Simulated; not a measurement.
**Simulated STM of Rh(110)-(1x3)-N, longbridge site**

Aim: Tersoff-Hamann images and vacuum spectra of Rh(110)-(1x3)-N, longbridge site.

Main program and level: unnamed code; plane-wave DFT, PBE-D3(BJ), built-in PAW, in the first sound run; inputs show where later runs differ.

Most raw output is cut from this account.

## 1. Set-up

The cell holds 16 atoms: 15 Rh and 1 N. Its edges and angles: a = 11.400 Å, b = 2.687 Å, c = 23.427 Å, α = 90.0°, β = 90.0°, γ = 90.0°. Vacuum lies along c.

## 2. Relaxing the slab

The structure is relaxed first, because levels and dipoles at a surface follow the positions of the outer atoms.

The input, input.yaml:

```yaml
crystal:
  lattice:
    - [11.4, 0.0, 0.0]
    - [0.0, 2.6870057685, 0.0]
    - [0.0, 0.0, 23.4268059139]
  atoms:
    - { symbol: Rh, position: [0.0, 0.0, 0.3628322201] }
    - { symbol: Rh, position: [0.33333333, 0.0, 0.3628322201] }
    - { symbol: Rh, position: [0.66666667, 0.0, 0.3628322201] }
    - { symbol: Rh, position: [0.16666667, 0.5, 0.4201811771] }
    - { symbol: Rh, position: [0.5, 0.5, 0.4201811771] }
    - { symbol: Rh, position: [0.83333333, 0.5, 0.4201811771] }
    - { symbol: Rh, position: [0.0, 0.0, 0.4775301341] }
    - { symbol: Rh, position: [0.33333333, 0.0, 0.4775301341] }
    - { symbol: Rh, position: [0.66666667, 0.0, 0.4775301341] }
    - { symbol: Rh, position: [0.16666667, 0.5, 0.534879091] }
    - { symbol: Rh, position: [0.5, 0.5, 0.534879091] }
    - { symbol: Rh, position: [0.83333333, 0.5, 0.534879091] }
    - { symbol: Rh, position: [0.0, 0.0, 0.592228048] }
    - { symbol: Rh, position: [0.33333333, 0.0, 0.592228048] }
    - { symbol: Rh, position: [0.66666667, 0.0, 0.592228048] }
    - { symbol: "N", position: [0.1666666667, 0.0, 0.6371677799] }
kpoints:
  mp_grid: { grid: [3, 10, 1] }
hamiltonian:
  xc: pbe
  dispersion: d3bj
scf:
  occupations: { method: fermi_dirac, width: 0.1 }
  convergence: { dr2_threshold: 1.0e-08 }
efield:
  axis: 3
  dipole_correction: true
  ramp_position: 0.97
  ramp_width: 0.06
relax:
  f_tol: 0.015
  max_steps: 90
  constraints: [{ sites: [0, 1, 2, 3, 4, 5] }]
output:
  write_potential: true
  write_density: true
  volumetric_format: npy
```

Launch:

```
dft run input.yaml --threads 4 --pin off --max-ram 12288MiB --backend cpu --events-out ev --progress --plain --runs-dir out
```

The job ended after 3.9 min (4 threads of AMD EPYC 7R13 (Zen 3), shared host; peak memory 2.6 GiB; 15 min of CPU time).

Step by step:

```
step  energy less that of the first step (eV)  largest force component (eV/Å)
   1                                   0.0000                          2.6976
   2                                  -0.8486                          1.7206
   3                                  -1.2280                          0.9271
   4                                  -1.2760                          0.1296
   5                                  -1.2857                          0.2018
   6                                  -1.2923                          0.1610
   7                                  -1.2968                          0.0627
   8                                  -1.2973                          0.0105
```

Forces are held to the 4 operations that the run works with; a distortion that breaks them can't arise in this run.

The atoms that moved most (Å):

| atom | dx | dy | dz | length |
| --- | --- | --- | --- | --- |
| Rh13 | 0.244 | 0.000 | 0.041 | 0.248 |
| Rh14 | -0.244 | 0.000 | 0.041 | 0.248 |
| N16 | 0.000 | 0.000 | -0.237 | 0.237 |
| Rh10 | 0.000 | 0.000 | -0.176 | 0.176 |
| Rh15 | 0.000 | 0.000 | -0.122 | 0.122 |
| Rh12 | 0.049 | 0.000 | 0.105 | 0.116 |
| Rh11 | -0.049 | 0.000 | 0.105 | 0.116 |
| Rh8 | 0.051 | 0.000 | -0.028 | 0.058 |

Numbers from this step:

* energy at zero smearing: -96423.9042 eV
* work function, upper face: 5.125 eV
* work function, lower face: 4.601 eV
* dipole along the normal: -0.08873 e·Å
* step between the vacuum levels: 0.5241 eV

The relaxation took 8 steps and lowered the energy by 1.3 eV; the largest force on the free atoms ends at 0.010 eV/Å.

The work function of the upper face is 5.12 eV.

## 3. Band densities for the images

This step: plane-wave DFT, PBE-D3(BJ), built-in PAW; Tersoff-Hamann images.

In the Tersoff-Hamann model the current follows the density of the states between the Fermi level and the bias, at the tip's place. That density is a faint tail, so the mesh is dense, empty bands are added and converged tightly, and narrow windows give the spectrum.

The input, input.yaml:

```yaml
crystal:
  lattice:
    - [11.4, 0.0, 0.0]
    - [0.0, 2.6870057685, 0.0]
    - [0.0, 0.0, 23.4268059139]
  atoms:
    - { symbol: Rh, position: [1.7e-09, 0.0, 0.3628322201] }
    - { symbol: Rh, position: [0.3333333317, 0.0, 0.3628322201] }
    - { symbol: Rh, position: [0.6666666667, 0.0, 0.3628322201] }
    - { symbol: Rh, position: [0.1666666667, 0.5, 0.4201811771] }
    - { symbol: Rh, position: [0.5000000017, 0.5, 0.4201811771] }
    - { symbol: Rh, position: [0.8333333317, 0.5, 0.4201811771] }
    - { symbol: Rh, position: [-0.0044385148, 0.0, 0.47633674] }
    - { symbol: Rh, position: [0.3377718481, 0.0, 0.47633674] }
    - { symbol: Rh, position: [0.6666666667, 0.0, 0.4759604573] }
    - { symbol: Rh, position: [0.1666666667, 0.5, 0.5273695995] }
    - { symbol: Rh, position: [0.4956790384, 0.5, 0.5393533854] }
    - { symbol: Rh, position: [0.837654295, 0.5, 0.5393533854] }
    - { symbol: Rh, position: [0.0214174128, 0.0, 0.5939784682] }
    - { symbol: Rh, position: [0.3119159205, 0.0, 0.5939784682] }
    - { symbol: Rh, position: [0.6666666667, 0.0, 0.5870068626] }
    - { symbol: "N", position: [0.1666666667, 0.0, 0.6270610039] }
kpoints:
  mp_grid: { grid: [6, 22, 1] }
hamiltonian:
  xc: pbe
  dispersion: d3bj
scf:
  occupations: { method: fermi_dirac, width: 0.05 }
  convergence: { dr2_threshold: 1.0e-09 }
  n_extra_bands: 31
efield:
  axis: 3
  dipole_correction: true
  ramp_position: 0.97
  ramp_width: 0.06
output:
  band_densities:
    - { e_range: [-0.1, 0] }
    - { e_range: [-0.5, 0] }
    - { e_range: [-1.0, 0] }
    - { e_range: [0, 0.1] }
    - { e_range: [0, 0.5] }
    - { e_range: [0, 1.0] }
    - { e_range: [-2.0, -1.8] }
    - { e_range: [-1.8, -1.6] }
    - { e_range: [-1.6, -1.4] }
    - { e_range: [-1.4, -1.2] }
    - { e_range: [-1.2, -1.0] }
    - { e_range: [-1.0, -0.8] }
    - { e_range: [-0.8, -0.6] }
    - { e_range: [-0.6, -0.4] }
    - { e_range: [-0.4, -0.2] }
    - { e_range: [-0.2, 0.0] }
    - { e_range: [0.0, 0.2] }
    - { e_range: [0.2, 0.4] }
    - { e_range: [0.4, 0.6] }
    - { e_range: [0.6, 0.8] }
    - { e_range: [0.8, 1.0] }
    - { e_range: [1.0, 1.2] }
    - { e_range: [1.2, 1.4] }
    - { e_range: [1.4, 1.6] }
    - { e_range: [1.6, 1.8] }
    - { e_range: [1.8, 2.0] }
  band_residual_tolerance: 0.0001
  dos: { projected: true, e_range: [-5, 4] }
  write_potential: true
  write_density: true
  volumetric_format: npy
```

The job ended after 4.9 min (4 threads; peak memory 6.4 GiB; 19 min of CPU time).

Numbers from this step:

```yaml
energy_at_zero_smearing: -96423.8682 eV
work_function_upper_face: 5.126 eV
work_function_lower_face: 4.593 eV
dipole_along_the_normal: -0.09025 e·Å
decay_constant_at_minus_0p1_v: 1.283 Å⁻¹
decay_constant_at_minus_0p5_v: 1.293 Å⁻¹
decay_constant_at_minus_1_v: 1.311 Å⁻¹
decay_constant_at_plus_0p1_v: 1.267 Å⁻¹
decay_constant_at_plus_0p5_v: 1.203 Å⁻¹
decay_constant_at_plus_1_v: 1.160 Å⁻¹
step_between_the_vacuum_levels: 0.5331 eV
```

Tip height over the top atom over a1 and a2. Constant current at the density 1.392e-05 e/Å^3, sample bias +0.1 V.

Ten even steps from '_' (2.16 Å) to '@' (2.73 Å):
```
@@@@@@%%%%%%%%@@@@@@@@##==::..__________..__..--**%%@@
@@@@@@%%%%%%%%@@@@@@%%##==::..______________..--++%%@@
@@@@%%%%####%%%%@@@@%%##==::________________..--++##@@
@@@@%%########%%@@@@%%**==::________________..--++##@@
@@%%%%########%%@@@@%%**==..__________________::++##%%
%%%%####****####%%%%%%**==..__________________::++##%%
%%%%##********##%%%%##**--..__________________::==##%%
%%%%##********##%%%%##**--..__________________::==**%%
%%%%##********##%%%%##**--..__________________::==**%%
%%%%##********##%%%%##**--..__________________::==**%%
%%%%##********##%%%%##**--..__________________::==##%%
%%%%####****####%%%%%%**==..__________________::++##%%
@@%%%%########%%@@@@%%**==..__________________::++##%%
@@@@%%########%%@@@@%%**==::________________..--++##@@
@@@@%%%%####%%%%@@@@%%##==::________________..--++##@@
@@@@@@%%%%%%%%@@@@@@%%##==::..______________..--++%%@@
@@@@@@%%%%%%%%@@@@@@@@##==::..__________..__..--**%%@@
@@@@@@%%%%%%%%@@@@@@@@##==::....________..__..--**%%@@
```
Columns: a1 from 0 to 0.975; rows upwards: a2 from 0 to 0.944.

Tip height over the top atom over a1 and a2. Constant current at the density 5.511e-06 e/Å^3, sample bias +1 V.

Ten even steps from '0' (3.83 Å) to '9' (4.19 Å):
```
321000012334456799998754443
321000012334456799998754443
321000012334456799998754443
311000012334456799998754443
210000012334456789998754443
210000001234456789998754433
210000001234456789998754433
210000001234456789998754433
210000001234456789998754433
210000001234456789998754433
210000001234456789998754433
210000001234456789998754433
210000012334456789998754443
311000012334456799998754443
321000012334456799998754443
321000012334456799998754443
321000012334456799998754443
321000012334456799998755443
```
Columns: a1 from 0 to 0.975; rows upwards: a2 from 0 to 0.944.

Tip height over the top atom over a1 and a2. Constant current at the density 1.180e-06 e/Å^3, sample bias -0.5 V.

Ten even steps from '_' (3.83 Å) to '@' (4.14 Å):
```
##%%@@@@@@@@@@@@%%##**==::____::--======::..__..::++**
##%%@@@@@@@@@@@@%%##**==..____::--======::..__..::==**
##%%@@@@@@@@@@@@%%##++--..____::--======::..____::==**
##%%%%@@@@@@@@%%%%##++--..____..--======::..____::==**
##%%%%@@@@@@@@%%%%##++--..____..--======::..____::==**
####%%%%@@@@%%%%##**++--..____..--======::..____::==**
**##%%%%%%%%%%%%##**++--..____..--======::..____::==**
**##%%%%%%%%%%%%##**++--..____..--======::..____::==**
**##%%%%%%%%%%%%##**++--..____..--======::..____::==++
**##%%%%%%%%%%%%##**++--..____..--======::..____::==**
**##%%%%%%%%%%%%##**++--..____..--======::..____::==**
####%%%%@@@@%%%%##**++--..____..--======::..____::==**
##%%%%@@@@@@@@%%%%##++--..____..--======::..____::==**
##%%%%@@@@@@@@%%%%##++--..____..--======::..____::==**
##%%@@@@@@@@@@@@%%##++--..____::--======::..____::==**
##%%@@@@@@@@@@@@%%##**==..____::--======::..__..::==**
##%%@@@@@@@@@@@@%%##**==::____::--======::..__..::++**
##%%@@@@@@@@@@@@%%##**==::____::--======::..__..::++**
```
Columns: a1 from 0 to 0.975; rows upwards: a2 from 0 to 0.944.

Tip height over the top atom over a1 and a2. Constant current at the density 1.023e-04 e/Å^3, sample bias -1 V.

Values in Å, 12 rows by 16 columns, each cell a mean:
```
2.63 2.64 2.67 2.66 2.64 2.62 2.54 2.37 2.30 2.41 2.50 2.48 2.37 2.30 2.43 2.57
2.62 2.62 2.65 2.64 2.62 2.61 2.53 2.36 2.30 2.41 2.50 2.48 2.37 2.30 2.42 2.56
2.60 2.59 2.61 2.60 2.59 2.59 2.51 2.35 2.29 2.40 2.49 2.47 2.36 2.29 2.41 2.55
2.58 2.57 2.56 2.56 2.57 2.57 2.50 2.34 2.28 2.39 2.49 2.47 2.35 2.28 2.40 2.53
2.56 2.53 2.52 2.52 2.54 2.56 2.48 2.33 2.27 2.39 2.48 2.46 2.34 2.27 2.38 2.52
2.55 2.52 2.50 2.50 2.53 2.55 2.48 2.32 2.27 2.39 2.48 2.46 2.34 2.26 2.38 2.51
2.56 2.53 2.51 2.51 2.54 2.55 2.48 2.33 2.27 2.39 2.48 2.46 2.34 2.26 2.38 2.52
2.57 2.55 2.54 2.54 2.56 2.57 2.49 2.33 2.28 2.39 2.49 2.47 2.35 2.27 2.39 2.53
2.59 2.59 2.60 2.59 2.59 2.59 2.51 2.35 2.29 2.40 2.49 2.47 2.36 2.28 2.40 2.55
2.61 2.61 2.63 2.63 2.61 2.60 2.52 2.36 2.30 2.41 2.50 2.48 2.36 2.29 2.42 2.56
2.62 2.64 2.66 2.66 2.63 2.62 2.54 2.37 2.30 2.41 2.50 2.48 2.37 2.30 2.43 2.57
2.63 2.65 2.67 2.67 2.64 2.62 2.54 2.37 2.31 2.41 2.50 2.48 2.37 2.30 2.43 2.58
```
Columns: a1 from 0 to 0.975; rows upwards: a2 from 0 to 0.944.

Density over a1 and a2. Constant height 4 Å over the top atom, sample bias -0.5 V.

Ten even steps from '0' (0.77 × 1e-6 e/Å³) to '9' (1.74 × 1e-6 e/Å³):
```
678999987642100123331000135
678999987642100123331000135
678999987642100123331000135
678899887642100123331000135
678888877542100123331000135
577888876542000123331000134
567888876542000123331000134
567788776542000123331000134
567788776542000123331000134
567788776542000123331000134
567888876542000123331000134
577888876542000123331000134
678888877542100123331000135
678899887642100123331000135
678999987642100123331000135
678999987642100123331000135
678999987642100123331000135
688999987642100123331000135
```
Columns: a1 from 0 to 0.975; rows upwards: a2 from 0 to 0.944.

The local density of states 4 A over the top atom by energy, zero at the Fermi level; values in e/(Å³ eV):

```
energy (eV)  mean over the cell  over N (atom 16)  over Rh (atom 13)
      -1.90              5.4e-7            7.6e-7             6.8e-7
      -1.70              9.9e-7            1.8e-6             1.4e-6
      -1.50              6.3e-7            9.0e-7             7.1e-7
      -1.30              8.7e-7            1.2e-6             9.3e-7
      -1.10              1.8e-6            2.2e-6             2.2e-6
      -0.90              1.3e-6            1.1e-6             1.7e-6
      -0.70              2.1e-6            1.6e-6             2.4e-6
      -0.50              1.9e-6            2.2e-6             2.2e-6
      -0.30              2.8e-6            4.1e-6             3.4e-6
      -0.10              1.9e-6            3.1e-6             2.4e-6
      -0.05              1.6e-6            2.7e-6             2.0e-6
       0.05              3.1e-6            3.4e-6             4.8e-6
       0.10              2.9e-6            3.4e-6             4.6e-6
       0.30              2.5e-6            2.4e-6             3.2e-6
       0.50              7.8e-6            2.7e-6             5.1e-6
       0.70              6.4e-6            2.8e-6             5.0e-6
       0.90              8.0e-6            6.9e-6             5.9e-6
       1.10              5.4e-6            4.8e-6             5.4e-6
       1.30              3.2e-6            3.8e-6             2.6e-6
       1.50              4.5e-6            3.9e-6             3.4e-6
       1.70              4.5e-6            3.8e-6             4.8e-6
       1.90              6.4e-6            4.7e-6             7.2e-6
```

States from 0 to 1 eV. Table of planar mean of the window's density by height over the top atom:

```
height over the top atom (Å)  planar mean of the window's density (e/Å³)
                        1.50                                     0.00176
                        1.75                                      9.8e-4
                        2.00                                      5.5e-4
                        2.25                                      3.1e-4
                        2.50                                      1.8e-4
                        2.75                                      9.9e-5
                        3.00                                      5.6e-5
                        3.25                                      3.1e-5
                        3.50                                      1.8e-5
                        3.75                                      9.8e-6
                        4.00                                      5.5e-6
                        4.25                                      3.1e-6
                        4.50                                      1.7e-6
                        4.75                                      9.7e-7
                        5.00                                      5.4e-7
                        5.25                                      3.1e-7
                        5.50                                      1.7e-7
                        5.75                                      9.7e-8
                        6.00                                      5.5e-8
                        6.25                                      3.2e-8
                        6.50                                      1.8e-8
                        6.75                                      1.1e-8
                        7.00                                      6.8e-9
```

Projected DOS per atom over height of the atomic layer and energy from the Fermi level. Layers: Rh3 Rh3 Rh3 Rh3 Rh3 N from below.

Ten even steps from '0' (0.14 states/eV) to '9' (2.51 states/eV), each cell a mean:
```
000000
000000
000000
000000
000001
000013
000013
222222
677541
975751
964761
844550
845560
935480
744561
866680
767761
564561
684650
243330
266531
168532
```
Columns: height of the atomic layer (Å) from 8.5 to 14.7 (not evenly spaced); rows upwards: energy from the Fermi level (eV) from -4.97 to 3.92.

Band density in the ca plane at fractional y = 0.000, with atoms of Rh and N within 0.2 Å of it.

Ten even steps from '0' (0.00 Å⁻³) to '9' (0.17 Å⁻³), each cell a mean:
```
00001577300023220000012100000000000000000000
00000221000001100000000000000000000000000000
00000000000000000000000000000000000000000000
00000000000000000000000000000000000000000000
00000000000000000000000000000000000000000000
00000000000000000000000000000000000000000000
00001233100002100003434100000000000000000000
00001365100013310003983000000000000000000000
00001355100013210005975100000000000000000000
00000111000001100001112100000000000000000000
00000000000000000000000000000000000000000000
00000000000000000000000000000000000000000000
00000000000000000000000000000000000000000000
00000000000000000000000000000000000000000000
00001343100002100000001000000000000000000000
00001588300044431000114100000000000000000000
00002567200012210001543100000000000000000000
00000112000000000001210000000000000000000000
00000000000000000000000000000000000000000000
00000000000000000000000010000000000000000000
00000000000000000000000000000000000000000000
00000000000000000000000000000000000000000000
00001334100001100001421000000000000000000000
00002588200033321001334200000000000000000000
```
Columns run along c (16.0 Å, from fractional 0.27 to 0.95 of the cell), rows up along a (11.4 Å). Atoms in or near the plane, at fractional coordinates: Rh at (0.36, 0.00), Rh at (0.36, 0.33), Rh at (0.36, 0.67), Rh at (0.48, 0.00), Rh at (0.48, 0.34), Rh at (0.48, 0.67), Rh at (0.59, 0.02), Rh at (0.59, 0.31), Rh at (0.59, 0.67), N at (0.63, 0.17).

Band density in the ca plane at fractional y = 0.000, with atoms of Rh and N within 0.2 Å of it.

Values in Å⁻³, 13 rows by 16 columns, each cell a mean:
```
0.00 0.09 0.39 0.06 0.10 0.13 0.01 0.05 0.10 0.01 0.00 0.00 0.00 0.00 0.00 0.00
0.00 0.01 0.02 0.01 0.01 0.01 0.01 0.01 0.01 0.00 0.00 0.00 0.00 0.00 0.00 0.00
0.00 0.01 0.01 0.01 0.01 0.01 0.01 0.01 0.01 0.00 0.00 0.00 0.00 0.00 0.00 0.00
0.00 0.09 0.31 0.04 0.09 0.12 0.03 0.27 0.11 0.00 0.00 0.00 0.00 0.00 0.00 0.00
0.00 0.11 0.52 0.06 0.15 0.19 0.04 0.47 0.15 0.01 0.00 0.00 0.00 0.00 0.00 0.00
0.00 0.03 0.06 0.01 0.02 0.03 0.01 0.04 0.03 0.00 0.00 0.00 0.00 0.00 0.00 0.00
0.00 0.01 0.01 0.01 0.01 0.01 0.01 0.01 0.01 0.00 0.00 0.00 0.00 0.00 0.00 0.00
0.00 0.05 0.13 0.02 0.04 0.06 0.01 0.02 0.03 0.00 0.00 0.00 0.00 0.00 0.00 0.00
0.01 0.14 0.62 0.07 0.15 0.19 0.03 0.22 0.20 0.01 0.00 0.00 0.00 0.00 0.00 0.00
0.01 0.07 0.19 0.02 0.04 0.05 0.01 0.19 0.06 0.01 0.00 0.00 0.00 0.00 0.00 0.00
0.00 0.01 0.01 0.01 0.01 0.01 0.01 0.01 0.08 0.04 0.00 0.00 0.00 0.00 0.00 0.00
0.00 0.03 0.04 0.01 0.01 0.01 0.01 0.05 0.03 0.01 0.00 0.00 0.00 0.00 0.00 0.00
0.01 0.14 0.50 0.05 0.11 0.16 0.03 0.32 0.17 0.01 0.00 0.00 0.00 0.00 0.00 0.00
```
Columns run along c (16.0 Å, from fractional 0.27 to 0.95 of the cell), rows up along a (11.4 Å). Atoms in or near the plane, at fractional coordinates: Rh at (0.36, 0.00), Rh at (0.36, 0.33), Rh at (0.36, 0.67), Rh at (0.48, 0.00), Rh at (0.48, 0.34), Rh at (0.48, 0.67), Rh at (0.59, 0.02), Rh at (0.59, 0.31), Rh at (0.59, 0.67), N at (0.63, 0.17).

Band density in the ca plane at fractional y = 0.000, with atoms of Rh and N within 0.2 Å of it.

Ten steps, logarithmic in the rise over the least value, from '0' (0.0 Å⁻³) to '9' (1.3 Å⁻³), each cell a mean:
```
00246899741468853224557642100000000000000000
00124676420246642112234321000000000000000000
00012332111122221111122110000000000000000000
00001111112210012221111100000000000000000000
00011111111111111211111110000000000000000000
00123444311134331112344310000000000000000000
00135788631367752136877531000000000000000000
01246899742368853258998631000000000000000000
01246899742368863248998531000000000000000000
00135676520246642125666421000000000000000000
00112332111122221111232210000000000000000000
00011111112210012211111100000000000000000000
00011211112211111211111100000000000000000000
00123454211134431111122211000000000000000000
00135788631257752112345431000000000000000000
01246899742478864235668642100000000000000000
01246899741358753236988642100000000000000000
00135676420145531025765421000000000000000000
00122332111112211112333332100000000000000000
00011111112210012210025564200000000000000000
00011221112211112210124454200000000000000000
00123444211123321013543221100000000000000000
01235788631247642136876531000000000000000000
01246899741368864236888642100000000000000000
```
Columns run along c (16.0 Å, from fractional 0.27 to 0.95 of the cell), rows up along a (11.4 Å). Atoms in or near the plane, at fractional coordinates: Rh at (0.36, 0.00), Rh at (0.36, 0.33), Rh at (0.36, 0.67), Rh at (0.48, 0.00), Rh at (0.48, 0.34), Rh at (0.48, 0.67), Rh at (0.59, 0.02), Rh at (0.59, 0.31), Rh at (0.59, 0.67), N at (0.63, 0.17).

By hand: a state at energy E under a flat barrier decays with κ = 0.512 √(barrier in eV) Å⁻¹. For the window at +0.1 V the mean barrier is 5.13 − (+0.05) = 5.08 eV, so κ = 1.15 Å⁻¹ for states at the zone centre; the fit gives 1.27 Å⁻¹. It is larger, as for states with momentum along the surface, which decay faster.

Over the biases and setpoints the corrugation runs from 0.18 to 0.63 Å.

[end of part 1 of 2]

[Logs are printed without paths, hosts, clocks, repeated set-up lines and the standing remarks that a program may print on its own settings, such as how far it seeks lower states.]

[Hosts, paths, dates, database ids (printed as entryN), source tags and the programs' standing remarks are cut or masked in the printed files.]
